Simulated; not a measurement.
# KSrBr3 (built on the sites of a database entry of CsPbBr3): phonon inputs changed, part 2 of 2

Aim: a phonon run on KSrBr3 (built on the sites of a database entry of CsPbBr3) at the usual settings, then tests of other inputs against it.

DFT PBEsol, scalar-relativistic, plane waves, PseudoDojo norm-conserving pseudopotentials.

So far, highest frequency on the path or at a solved wavevector (cm⁻¹): step 3 (the dispersion) 209.

The structure was built from a prototype and need not be the compound's stable phase.

## (5) Test: response accuracy low

The change under test: response accuracy low. The key sets when the response loops end. Against the base run the input also has its own field response in place of the typed tensors.

The input, input.yaml:

```yaml
crystal:
  lattice:
    - [5.8733190708, 0.0, 0.0]
    - [0.0, 5.8733190708, 0.0]
    - [0.0, 0.0, 5.8733190708]
  atoms:
    - { symbol: K, position: [0.0, 0.0, 0.0] }
    - { symbol: Sr, position: [0.5, 0.5, 0.5] }
    - { symbol: Br, position: [0.0, 0.5, 0.5] }
    - { symbol: Br, position: [0.5, 0.0, 0.5] }
    - { symbol: Br, position: [0.5, 0.5, 0.0] }
kpoints:
  mp_grid: { grid: [4, 4, 4] }
hamiltonian:
  xc: pbesol
  pseudopotentials: { kind: nc, accuracy: standard }
scf:
  occupations: { method: fixed }
output:
  eigenvalues: true
phonons:
  method: dfpt
  dielectric: true
  rigid_motions: translations
  qmesh: [2, 2, 2]
  temperatures: { t_max: 1000, t_step: 50 }
  qpath:
    path:
      - [[0.0, 0.0, 0.0], [0.0, 0.5, 0.0], [0.5, 0.5, 0.0], [0.0, 0.0, 0.0], [0.5, 0.5, 0.5], [0.0, 0.5, 0.0]]
      - [[0.5, 0.5, 0.5], [0.5, 0.5, 0.0]]
    npoints: 10
  response_accuracy: low
```

On the command line:

```
$ dft run input.yaml --threads 8 --pin off --max-ram 14336MiB --backend cpu --events-out ev --progress --plain --runs-dir out
```

Numbers of over 12 decimals in the logs are rounded to 6 here.

Output:

```text
[...]
Crystal: 5 atoms, lattice volume = 202.605 Å³
Basis set: ecut = 1006.821291 eV, 14771 PW (Γ), exchange–correlation on 128×128×128 points (8 copies of the dense FFT grid, shifted against one another)
Bands: 25, of which v1, the nominal top of the filled ones, is band 20 counted from 1 (19 counted from 0)
Symmetry: 48 space group operations
k-points: 30 of 64 (irreducible under 2 space group operations, time reversal used)
[...]
SCF iter   1: F=—  HF=-3041.089344 eV  |F-HF|=—  |Δ(HF+E_count)|=         —  Δρ=3.26e-2  dr2=4.27e0  ethr=3.10e-3  ⟨swp⟩=9.1  Hψ=4421  notcnv=0  defer=75
[...]
SCF iter  11: F=-3039.230655 eV  HF=-3039.230655 eV  |F-HF|=1.46e-11  |Δ(HF+E_count)|=  3.30e-10  Δρ=6.36e-8  dr2=1.04e-11  ethr=1.00e-12  ⟨swp⟩=26.3  Hψ=8792  notcnv=0
SCF 1 converged in 11 iterations: F = -3039.230655 eV  dr2 = 1.04e-11
[...]
Bands: 21, of which v1, the nominal top of the filled ones, is band 20 counted from 1 (19 counted from 0)
k-points: 4 of 64
[...]
Eigensolver: Dense (4 Hₖ)
SCF iter   1: F=—  HF=-3039.219155 eV  |F-HF|=—  |Δ(HF+E_count)|=         —  Δρ=6.44e-5  dr2=2.35e-6  ethr=1.00e-1
[...]
SCF iter   3: F=-3039.219163 eV  HF=-3039.219163 eV  |F-HF|=1.24e-8  |Δ(HF+E_count)|=   2.35e-6  Δρ=1.50e-6  dr2=6.90e-9  ethr=1.71e-9
SCF 1 converged in 3 iterations: F = -3039.219163 eV  dr2 = 6.90e-9
[...]
SCF converged after 11 iterations
Free energy (F): -3039.230655 eV
[...]
Internal energy: -3039.230655 eV  (E = F + TS)
E sigma→0 (E₀):  -3039.230655 eV
Fermi energy:    1.121175 eV
[...]
--- Band table (eV; the first three rows and the last of 30) ---
  k-point 0: bands = [... 16 lower, 0.6279, 0.8747, 0.8747, 0.8747, 4.8466, 6.2541, 6.2541, 6.2541, ... 1 higher]
  k-point 1: bands = [... 16 lower, 0.5059, 0.5683, 0.8178, 0.8178, 5.4208, 6.3425, 6.7862, 6.7862, ... 1 higher]
  k-point 2: bands = [... 16 lower, 0.3098, 0.5111, 0.7917, 0.7917, 6.4450, 6.5771, 6.5841, 7.5272, ... 1 higher]
  k-point 29: bands = [... 16 lower, -0.2892, 1.1212, 1.1212, 1.1212, 6.2177, 7.5090, 7.5090, 7.5090, ... 1 higher]
[...]
ASR residual: 4.482e-4 → 0.000e0 eV/Å²; symmetrization residual: 1.302e-4 eV/Å²
  ASR residual per site (eV/Å²): 9.98e-5 1.35e-4 4.48e-4 4.48e-4 4.48e-4
[...]
ε∞ (high-frequency dielectric tensor):
        2.738571    -0.000000     0.000000
       -0.000000     2.738571     0.000000
        0.000000     0.000000     2.738571
[...]
Born effective charges Z* (e; rows j = field, columns β = displacement):
    site 0:
         1.31403    0.00000    0.00000
         0.00000    1.31403    0.00000
         0.00000    0.00000    1.31403
    site 1:
         2.41037   -0.00000    0.00000
         0.00000    2.41037    0.00000
        -0.00000    0.00000    2.41037
    site 2:
        -2.00093   -0.00000    0.00000
         0.00000   -0.86173    0.00000
         0.00000    0.00000   -0.86173
    site 3:
        -0.86173    0.00000    0.00000
         0.00000   -2.00093   -0.00000
         0.00000    0.00000   -0.86173
    site 4:
        -0.86173    0.00000    0.00000
        -0.00000   -0.86173    0.00000
         0.00000    0.00000   -2.00093
  Z* charge neutrality: 1.712e-2 e pre-enforcement
[...]
optical modes at Γ without the LO–TO term, one row a degenerate level:
      ω (cm⁻¹)  modes    IR ((D/Å)²/amu)
        -55.50      3             4.6477
        -20.93      3             0.0000
         52.80      3             0.2300
        180.33      3             7.5226
  optical modes at Γ + LO–TO along q̂ = [1.0000, 0.0000, 0.0000]:
      ω (cm⁻¹)  modes    IR ((D/Å)²/amu)
        -55.50      2             3.0985
        -20.93      3             0.0000
         31.23      1             0.5638
         52.80      2             0.1533
         59.01      1             0.3418
        180.33      2             5.0151
        208.94      1             3.2279
  optical modes at Γ + LO–TO along q̂ = [0.0000, 1.0000, 0.0000]:
      ω (cm⁻¹)  modes    IR ((D/Å)²/amu)
        -55.50      2             3.0985
        -20.93      3             0.0000
         31.23      1             0.5638
         52.80      2             0.1533
         59.01      1             0.3418
        180.33      2             5.0151
        208.94      1             3.2279
  optical modes at Γ + LO–TO along q̂ = [0.0000, 0.0000, 1.0000]:
      ω (cm⁻¹)  modes    IR ((D/Å)²/amu)
        -55.50      2             3.0985
        -20.93      3             0.0000
         31.23      1             0.5638
         52.80      2             0.1533
         59.01      1             0.3418
        180.33      2             5.0151
        208.94      1             3.2279
--- Phonons (arbitrary-q DFPT): 4 irreducible q on the 2×2×2 mesh ---
[...]
interpolated dispersion: 63 rows × 15 modes
[...]
```

Elapsed: 5.1 min, on 8 threads of Arm Neoverse N1, shared host; peak memory 3 GiB; 38 min of CPU time.

This step gave:

```yaml
sum_rule_residual_before_enforcement: 4.48e-4 eV/Å²
```

Frequencies (cm⁻¹) solved at each irreducible wavevector; negative means imaginary. Frequencies by wavevector, by row:

| q in reciprocal lattice units | star | mode 1 | mode 2 | mode 3 | mode 4 | mode 13 | mode 14 | mode 15 |
| --- | --- | --- | --- | --- | --- | --- | --- | --- |
| 0 0 0 | 1 | -55.5 | -55.5 | -55.5 | -20.9 | 180.3 | 180.3 | 180.3 |
| 0 0 -0.5 | 3 | -50.8 | -50.8 | -20.6 | -20.6 | 163.1 | 180.3 | 180.3 |
| 0 -0.5 -0.5 | 3 | -51.7 | -51.7 | -42.1 | -41.8 | 149.1 | 165.9 | 180.2 |
| -0.5 -0.5 -0.5 | 1 | -54.3 | -54.3 | -54.3 | -42.3 | 147.1 | 147.1 | 169.3 |

Without the LO-TO term. Patterns of degenerate modes are one choice out of their space. The modes at Γ (shares of kinetic energy by element, %) (negative means imaginary):

| mode | frequency (cm⁻¹) | symmetry | K % | Sr % | Br % |
| --- | --- | --- | --- | --- | --- |
| 1 | -55.5 | T1u | 78 | 0 | 22 |
| 2 | -55.5 | T1u | 78 | 0 | 22 |
| 3 | -55.5 | T1u | 78 | 0 | 22 |
| 4 | -20.9 | T2u | 0 | 0 | 100 |
| 5 | -20.9 | T2u | 0 | 0 | 100 |
| 6 | -20.9 | T2u | 0 | 0 | 100 |
| 7 | 0.0 | acoustic | 11 | 24 | 65 |
| 8 | 0.0 | acoustic | 11 | 24 | 65 |
| 9 | 0.0 | acoustic | 11 | 24 | 65 |
| 10 | 52.8 | T1u | 12 | 34 | 54 |
| 11 | 52.8 | T1u | 12 | 34 | 54 |
| 12 | 52.8 | T1u | 12 | 34 | 54 |
| 13 | 180.3 | T1u | 0 | 42 | 58 |
| 14 | 180.3 | T1u | 0 | 42 | 58 |
| 15 | 180.3 | T1u | 0 | 42 | 58 |

With response accuracy low the modes on the same q mesh, paired by rank, move by less than 0.1 cm⁻¹.

## (6) What came out

```yaml
highest_optical_mode_at_the_zone_centre_no_lo_to_term_base: 180 cm⁻¹
lowest_optical_zone_centre_mode_base: -55.5 cm⁻¹
highest_optical_mode_at_the_zone_centre_no_lo_to_term_response_accuracy_low: 180 cm⁻¹
lowest_optical_zone_centre_mode_response_accuracy_low: -55.5 cm⁻¹
```

**Reading.** With finite displacements in a 3×3×3 supercell the run was refused at the start: a supercell that doesn't divide the k mesh. With response accuracy low the modes on the same q mesh, paired by rank, move by less than 0.1 cm⁻¹. The base run itself has imaginary modes: it ran to its end, but the structure is not a minimum. The starting cell was built on a prototype and not taken from a measurement, so the phase need not exist. These are harmonic frequencies at zero temperature: anharmonic shifts, linewidths and thermal expansion are left out.

[Logs are printed without paths, hosts, clocks, repeated set-up lines and the standing remarks that a program may print on its own settings, such as how far it seeks lower states.]

[Hosts, paths, dates, database ids (printed as entryN), source tags and the programs' standing remarks are cut or masked in the printed files.]
